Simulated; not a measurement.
# A ladder of settings on random alloy of the zinc-blende GaP-GaAs line, x = 0.125 (64 atoms), part 3 of 3

Aim: see how far forces, energy, pressure and gap of random alloy of the zinc-blende GaP-GaAs line, x = 0.125 (64 atoms) move when the settings change, and what each change costs. A setting counts as converged where the r.m.s. difference of forces stays under 1 % of the r.m.s. force.

Kohn-Sham DFT, PBE, PAW (set soft_2), plane waves.

The cell: 32 Ga, 28 P and 4 As. The host structure and its lattice constant were typed by rule, without a check against the phase diagram. Sampling is at Γ alone, for a cell whose shortest periodic width is 11 Å.

So far. Step 7 (Cutoff 250 eV): Forces differ from the reference by 22 meV/Å r.m.s., 7.1 % of their size, far over a tolerance of 1 %; the energy by +748 meV/atom, the pressure by +0.81 GPa and the gap by +0.033 eV. The setting is coarser than the default on purpose. Step 8 (RPW86 exchange with PBE correlation+rVV10): Forces differ from the reference by 10 meV/Å r.m.s., 3.4 % of their size; the pressure by +0.70 GPa and the gap by -0.17 eV.

## 9. A run with a doubtful setting

The input is spoilt on purpose; the run shows how that looks.

This step: Kohn-Sham DFT, PBE, PAW (set soft_2), plane waves.

File input.yaml:

```yaml
crystal:
  lattice:
    - [11.08, 0.0, 0.0]
    - [0.0, 11.08, 0.0]
    - [0.0, 0.0, 11.08]
  atoms:
    - { symbol: Ga, position: [0.00293, 0.9989, 0.99905] }
    - { symbol: P, position: [0.12306, 0.12656, 0.12085] }
    - { symbol: Ga, position: [0.00315, 0.24863, 0.25058] }
    - { symbol: P, position: [0.12455, 0.37764, 0.37128] }
    [... 54 atom lines left out ...]
    - { symbol: Ga, position: [0.50008, 0.74959, 0.7524] }
    - { symbol: P, position: [0.87387, 0.12594, 0.87293] }
    - { symbol: Ga, position: [0.7477, 0.50057, 0.75091] }
    - { symbol: P, position: [0.87733, 0.6248, 0.87389] }
    - { symbol: Ga, position: [0.75102, 0.75043, 0.50051] }
    - { symbol: P, position: [0.87487, 0.87709, 0.62567] }
kpoints:
  mp_grid: { grid: [1, 1, 1] }
hamiltonian:
  xc: pbe
scf:
  occupations: { method: fermi_dirac, width: 0.05 }
  max_iter: 100
output:
  forces: true
```

Launch:

```bash
$ dft run input.yaml --threads 4 --pin off --max-ram 8192MiB --backend cpu --events-out ev --progress --plain --runs-dir out
```

Numbers of over 12 decimals in the logs are rounded to 6 here.

Log:

```text
Error: atoms 45 (P) and 59 (P) coincide: fractional positions [0.87387, 0.12594, 0.87293] and [0.87387, 0.12594, 0.87293] are 0.00e0 Å apart, within the symmetry tolerance 1e-5 (fractional) on every axis — remove the duplicate or separate the sites (indices count the expanded atom list at the failing check: [...]
```

Wall time 0.03 s (4 threads of Arm Neoverse V1, shared host); peak memory 0.033 GiB.

The run ended with an error.

The program's message: “Error: atoms 45 (P) and 59 (P) coincide: fractional positions [0.87387, 0.12594, 0.87293] and [0.87387, 0.12594, 0.87293] are 0.00e0 Å apart, within the symmetry tolerance 1e-5 (fractional) on every a …”

The fault in the input: atoms that overlap (crystal.atoms[59].position = [0.87387, 0.12594, 0.87293]). The fix is to restore the position.

## 10. Cost against change

Differences are against the plane-wave reference (Kohn-Sham DFT, PBE, PAW (set soft_2), plane waves), whose r.m.s. force component is 0.309 eV/Å. Energies are set beside the reference only for runs with its functional, potentials and electron count. The program adds a Pulay correction for the finite basis to its stress, so pressure follows the cutoff otherwise than in a code without one. Times are for 4 threads of Arm Neoverse V1, shared host. The reference's time includes grids, which some other runs skip.

| run | Δ force, r.m.s. (meV/Å) | share of r.m.s. force (%) | Δ energy (meV/atom) | Δ pressure (GPa) | Δ gap (eV) | cycles | time | host memory (GiB) |
| --- | --- | --- | --- | --- | --- | --- | --- | --- |
| reference | - | - | - | - | - | 8 | 23 s | 1.7 |
| functional BLYP | 5.36 | 1.74 | - | 3.47 | -0.136 | 9 | 24 s | 1.7 |
| support functions medium | 0.239 | 0.0775 | -1.16 | 0.0071 | 7.0e-4 | 15 | 3.2 min | 2.7 |
| functional HSE06 | 13.8 | 4.47 | - | -1.89 | 0.932 | 22 | 6.2 min | 4.0 |
| support functions low | 0.278 | 0.0902 | -1.16 | 0.008 | 7.0e-4 | 12 | 2.6 min | 2.7 |
| cutoff 250 eV | 22.0 | 7.14 | 748 | 0.810 | 0.0329 | 9 | 12 s | 1.0 |
| rPW86 exchange with PBE correlation+rVV10 | 10.5 | 3.40 | - | 0.703 | -0.175 | 9 | 34 s | 2.3 |

## 11. What the reference run shows

With the settings judged, the reference run is read for its physics.

Length of the force by element:

```csv
element,coordination,atoms,mean length of the force (eV/Å),spread,least,most
As,all,4,0.387,0.158,0.222,0.637
Ga,all,32,0.526,0.299,0.131,1.32
P,all,28,0.419,0.186,0.120,0.901
```

Löwdin charges by element (they lack the spilled electrons, 0.023 e an atom on average):

```csv
element,coordination,atoms,mean charge (e),spread,least,most
As,all,4,-0.0204,0.0026,-0.0228,-0.0162
Ga,all,32,0.0774,0.0032,0.0704,0.0829
P,all,28,-0.0327,0.0043,-0.041,-0.0248
```

Density of states as counts of states in windows of 1 eV (from the Fermi level), total and the larger projections:

```
from (eV)  to (eV)  total   P p  Ga p  Ga s  As p   P s
      -14      -13    1.3   0.0   0.0   0.6   0.0   0.5
      -13      -12    8.2   0.3   1.6   2.1   0.0   2.3
      -12      -11   31.5   1.0   7.3   5.9   0.2  14.0
      -11      -10   20.6   0.2   5.7   1.0   0.0  12.1
      -10       -9    2.5   0.0   0.8   0.0   0.0   1.7
       -9       -8    0.0   0.0   0.0   0.0   0.0   0.0
       -8       -7   24.6   9.3   1.7  11.6   1.6   0.2
       -7       -6   19.2   7.0   2.1   6.6   1.1   2.0
       -6       -5    6.3   2.3   0.7   2.1   0.3   0.7
       -5       -4   37.6  18.4   9.5   4.0   2.8   2.3
       -4       -3   34.3  18.5  12.2   0.8   2.3   0.2
       -3       -2   28.0  17.7   7.9   0.0   2.1   0.0
       -2       -1   36.1  23.4   8.9   0.0   3.3   0.0
       -1        0    6.0   4.5   0.6   0.0   0.7   0.0
        0        1   15.4   1.2   4.1   4.4   0.2   3.7
        1        2   18.8   3.9   6.3   4.7   0.5   1.1
        2        3   35.8   7.6  11.2   6.6   1.0   4.2
        3        4   32.0   8.9  13.9   3.1   0.9   0.2
```

Between -26 and -14 eV lie 320 more states.

The stored curve holds about 576 of the 616 electrons; the rest, give or take the few that broadening carries across the Fermi level, lie in deeper levels below its range.

The levels nearest the highest filled one (over half full), pooled over k-points and spins:

| level less the highest filled one (eV) | occupation |
| --- | --- |
| -1.07 | 2 |
| -1.05 | 2 |
| -1.03 | 2 |
| -0.04 | 2 |
| -0.0391 | 2 |
| 0 | 2 |
| 1.33 | 0 |
| 1.41 | 0 |
| 1.42 | 0 |
| 1.43 | 0 |
| 1.45 | 0 |
| 1.61 | 0 |

Electrostatic potential energy in the ac plane at fractional y = 0.374, with atoms of P and As within 0.2 Å of it. With pseudopotentials it is smooth inside the atoms' cores, unlike the true potential.

Ten even steps from '_' (-55 eV) to '@' (10 eV), each cell a mean:
```
@@@@@@%%%%@@@@@@@@@@@@@@@@@@@@@@@@@@%%%%%%@@@@@@@@@@@@@@@@@@@@
@@%%**----**%%@@@@@@@@@@@@@@@@@@@@##########%%@@@@@@@@@@@@@@@@
@@##--____..##@@@@@@@@@@@@@@@@@@%%##@@@@@@##%%@@@@@@@@@@@@@@@@
@@%%==____--##@@@@@@@@@@@@@@@@@@@@##%%@@@@##%%@@@@@@@@@@@@@@@@
@@@@%%****##@@@@@@@@@@@@@@@@@@@@@@%%######%%@@@@@@@@@@@@@@@@@@
@@@@@@@@@@@@@@@@@@@@@@@@@@@@@@@@@@@@@@@@@@@@@@@@@@@@@@@@@@@@@@
@@@@@@@@@@@@@@@@@@@@%%%%%%@@@@@@@@@@@@@@@@@@@@@@@@@@%%%%%%@@@@
@@@@@@@@@@@@@@@@@@%%++::--**%%@@@@@@@@@@@@@@@@@@@@####%%####@@
@@@@@@@@@@@@@@@@@@##..____::%%@@@@@@@@@@@@@@@@@@%%##@@@@@@##%%
@@@@@@@@@@@@@@@@@@##--__..==%%@@@@@@@@@@@@@@@@@@%%##@@@@%%##%%
@@@@@@@@@@@@@@@@@@@@%%**##%%@@@@@@@@@@@@@@@@@@@@@@%%######%%@@
@@@@@@@@@@@@@@@@@@@@@@@@@@@@@@@@@@@@@@@@@@@@@@@@@@@@@@@@@@@@@@
@@@@@@%%%%@@@@@@@@@@@@@@@@@@@@@@@@@@@@%%%%@@@@@@@@@@@@@@@@@@@@
@@@@##==--**%%@@@@@@@@@@@@@@@@@@@@%%++--==##@@@@@@@@@@@@@@@@@@
@@%%--____..##@@@@@@@@@@@@@@@@@@@@**..____==%%@@@@@@@@@@@@@@@@
@@%%==____::##@@@@@@@@@@@@@@@@@@@@**::____++%%@@@@@@@@@@@@@@@@
@@@@##**++##@@@@@@@@@@@@@@@@@@@@@@%%##++**%%@@@@@@@@@@@@@@@@@@
@@@@@@@@@@@@@@@@@@@@@@@@@@@@@@@@@@@@@@@@@@@@@@@@@@@@@@@@@@@@@@
@@@@@@@@@@@@@@@@@@@@@@%%%%@@@@@@@@@@@@@@@@@@@@@@@@@@%%%%@@@@@@
@@@@@@@@@@@@@@@@@@%%**----**%%@@@@@@@@@@@@@@@@@@@@##----++%%@@
@@@@@@@@@@@@@@@@@@##::____::##@@@@@@@@@@@@@@@@@@%%==____..**@@
@@@@@@@@@@@@@@@@@@%%--____--%%@@@@@@@@@@@@@@@@@@%%++..__::##@@
@@@@@@@@@@@@@@@@@@@@%%****%%@@@@@@@@@@@@@@@@@@@@@@%%****##%%@@
@@@@@@@@@@@@@@@@@@@@@@@@@@@@@@@@@@@@@@@@@@@@@@@@@@@@@@@@@@@@@@
```
Columns run along a (11.1 Å; values clipped at the 3rd and 97th percentile), rows up along c (11.1 Å). Atoms in or near the plane, at fractional coordinates: P at (0.12, 0.37), P at (0.38, 0.13), P at (0.12, 0.87), P at (0.37, 0.63), P at (0.63, 0.37), P at (0.87, 0.13), As at (0.63, 0.87), As at (0.87, 0.63).

Valence density in the ac plane at fractional y = 0.374, with atoms of P and As within 0.2 Å of it. It is the smooth field of the valence electrons, not physical close to the nuclei.

Values in e/Å³, 13 rows by 16 columns, each cell a mean:
```
 0  0  0  0  0  0  0  0  0  1  1  0  0  0  0  0
 0  0  0  0  0  0  0  0  0  7 15  1  0  0  0  0
 0  0  0  0  0  0  0  0  0  1  2  0  0  0  0  0
 0  0  0  0  0  0  0  0  0  0  0  0  0  0  1  0
 0  0  0  0  0  1  0  0  0  0  0  0  0  7 12  1
 0  0  0  0  0  1  1  0  0  0  0  0  0  2  4  0
 0  0  0  0  0  0  0  0  0  0  0  0  0  0  0  0
 0  1  1  0  0  0  0  0  0  1  1  0  0  0  0  0
 0  1  0  0  0  0  0  0  0  1  0  0  0  0  0  0
 0  0  0  0  0  0  0  0  0  0  0  0  0  0  0  0
 0  0  0  0  0  1  1  0  0  0  0  0  0  1  1  0
 0  0  0  0  0  1  0  0  0  0  0  0  0  1  0  0
 0  0  0  0  0  0  0  0  0  0  0  0  0  0  0  0
```
Columns run along a (11.1 Å), rows up along c (11.1 Å). Atoms in or near the plane, at fractional coordinates: P at (0.12, 0.37), P at (0.38, 0.13), P at (0.12, 0.87), P at (0.37, 0.63), P at (0.63, 0.37), P at (0.87, 0.13), As at (0.63, 0.87), As at (0.87, 0.63).

Mean Löwdin charges: As -0.02, Ga +0.08, P -0.03 e. Charges this small depend on the projection, at times even in sign.

## 12. Structure statistics

These statistics describe the geometry on which the runs were made.

Density 4.15 g/cm³, 21.25 Å³ an atom.

g(r), total and by pair (bins of 0.2 Å):

```csv
r (Å),total,Ga-Ga,Ga-P,Ga-As,P-P,P-As,As-As
2.30,3.00,0.00,6.00,6.00,0.00,0.00,0.00
2.50,2.87,0.00,5.75,5.75,0.00,0.00,0.00
2.70,0.00,0.00,0.00,0.00,0.00,0.00,0.00
2.90,0.00,0.00,0.00,0.00,0.00,0.00,0.00
3.10,0.00,0.00,0.00,0.00,0.00,0.00,0.00
3.30,0.00,0.00,0.00,0.00,0.00,0.00,0.00
3.50,0.00,0.00,0.00,0.00,0.00,0.00,0.00
3.70,0.00,0.00,0.00,0.00,0.00,0.00,0.00
3.90,6.62,13.21,0.00,0.00,13.13,13.82,8.89
4.10,0.00,0.00,0.00,0.00,0.00,0.00,0.00
4.30,0.00,0.00,0.00,0.00,0.00,0.00,0.00
4.50,2.91,0.00,5.65,6.85,0.00,0.00,0.00
4.70,1.90,0.00,3.95,2.77,0.00,0.00,0.00
4.90,0.00,0.00,0.00,0.00,0.00,0.00,0.00
5.10,0.00,0.00,0.00,0.00,0.00,0.00,0.00
5.30,0.00,0.00,0.00,0.00,0.00,0.00,0.00
5.50,1.64,3.28,0.00,0.00,3.29,3.15,4.39
5.70,0.02,0.03,0.00,0.00,0.04,0.00,0.00
5.90,0.16,0.00,0.37,0.00,0.00,0.00,0.00
6.10,2.62,0.00,5.21,5.55,0.00,0.00,0.00
6.30,0.00,0.00,0.00,0.00,0.00,0.00,0.00
6.50,0.00,0.00,0.00,0.00,0.00,0.00,0.00
6.70,3.23,6.60,0.00,0.00,6.20,6.65,7.35
6.90,1.18,2.20,0.00,0.00,2.60,2.17,1.45
7.10,1.44,0.00,2.90,2.63,0.00,0.00,0.00
7.30,1.18,0.00,2.33,2.59,0.00,0.00,0.00
7.50,0.00,0.00,0.00,0.00,0.00,0.00,0.00
7.70,0.12,0.19,0.00,0.00,0.32,0.16,0.00
```

Bonds by pair of elements; cutoffs follow the first minimum of g(r), held within bounds set by covalent radii, and pairs that aren't listed don't count as bonded:

```
pair A-B  cutoff (Å)  bonds  mean length (Å)  spread (Å)  shortest (Å)  B about A  A about B
    Ga-P        2.83    112             2.40       0.027          2.30        3.5          4
   Ga-As        2.83     16             2.40       0.023          2.35        0.5          4
```

How many atoms have how many bonded neighbours:

```
element  mean   4
     As     4   4
     Ga     4  32
      P     4  28
```

Rings of the network by King's shortest-path rule, up to 12 atoms, one path for each pair of neighbours; H, halogens, alkali and alkaline-earth atoms are left out, and the last column divides by all other atoms, bonded or not:

```
ring size (atoms)  rings  per network atom
                6    126              1.97
```

Counting bonds as in the table, all As atoms have 4, all Ga atoms have 4 and all P atoms have 4 bonded neighbours. All rings counted have 6 atoms.

A closer look about Ga51, which bears the longest force: 8 atoms, nearest first, numbered in the order of the input, with positions taken from that point.

```
atom      x      y      z  distance (Å)  bonds  Löwdin charge (e)     Fx     Fy  Fz (eV/Å)
Ga51   0.00   0.00   0.00          0.00      4               0.08   0.66   0.98      -0.60
As22  -1.38  -1.33   1.36          2.35      4              -0.02   0.13  -0.50       0.37
 P50   1.40  -1.33  -1.39          2.38      4              -0.03  -0.09  -0.08      -0.12
 P24  -1.41   1.40  -1.42          2.44      4              -0.03   0.55   0.50       0.51
 P52   1.43   1.44   1.36          2.45      4              -0.04  -0.49  -0.11      -0.02
Ga21  -2.78  -2.70  -0.01          3.87      4               0.08  -0.18  -0.50      -0.62
Ga31  -2.74   0.05   2.74          3.88      4               0.08  -0.66   0.33       0.71
Ga23  -2.74   0.08  -2.75          3.88      4               0.07  -0.80  -0.11      -0.08
```

The column of bonds counts only the pairs Ga-P within 2.83 Å, Ga-As within 2.83 Å; other neighbours, such as metal atoms beside each other in a compound, aren't counted, and periodic images can show an atom twice.

## 13. Summary of results

| Property | Result |
| --- | --- |
| free energy per atom | -2525.9561 eV/atom |
| density | 4.148 g/cm³ |
| pressure | 0.2817 GPa |
| r.m.s. force component | 0.3086 eV/Å |
| gap (highest filled to lowest empty level) | 1.327 eV |
| wall time of the 7 DFT runs | 14 min |

No finished run tests a higher cutoff or a denser k-mesh on its own, so convergence there is open. Of the numerical variants, support functions medium (0.077 %) and support functions low (0.090 %) stay within 1 % of the reference; cutoff 250 eV (7.1 %) lies over 1 %. Among the changes of functional, dispersion, potentials or spin set against this reference, functional HSE06 moves the forces most, by 14 meV/Å r.m.s. (4.5 %). At 64 atoms the fastest of the runs at a preset level, support functions low, takes roughly 6.7 times the time of plane waves (whose run also made extra analyses, so the like-for-like ratio is larger), in 12 SCF cycles against 8. Differences between support functions and plane waves include what basis error the plane-wave run still has. The gap changes by +0.93 eV with HSE06.

Filled and empty levels are parted by 1.33 eV at Γ alone; the mesh holds the band edges only if they fold onto it, so the gap at this level can be narrower or closed, while semilocal functionals tend to narrow gaps against experiment. Counting bonds as in the table, all As atoms have 4, all Ga atoms have 4 and all P atoms have 4 bonded neighbours.

**Limits.** The geometry was built by rule, was displaced at random and isn't relaxed at this level: its force components are 0.31 eV/Å r.m.s.

[Logs are printed without paths, hosts, clocks, repeated set-up lines and the standing remarks that a program may print on its own settings, such as how far it seeks lower states.]

[Hosts, paths, dates, database ids (printed as entryN), source tags and the programs' standing remarks are cut or masked in the printed files.]
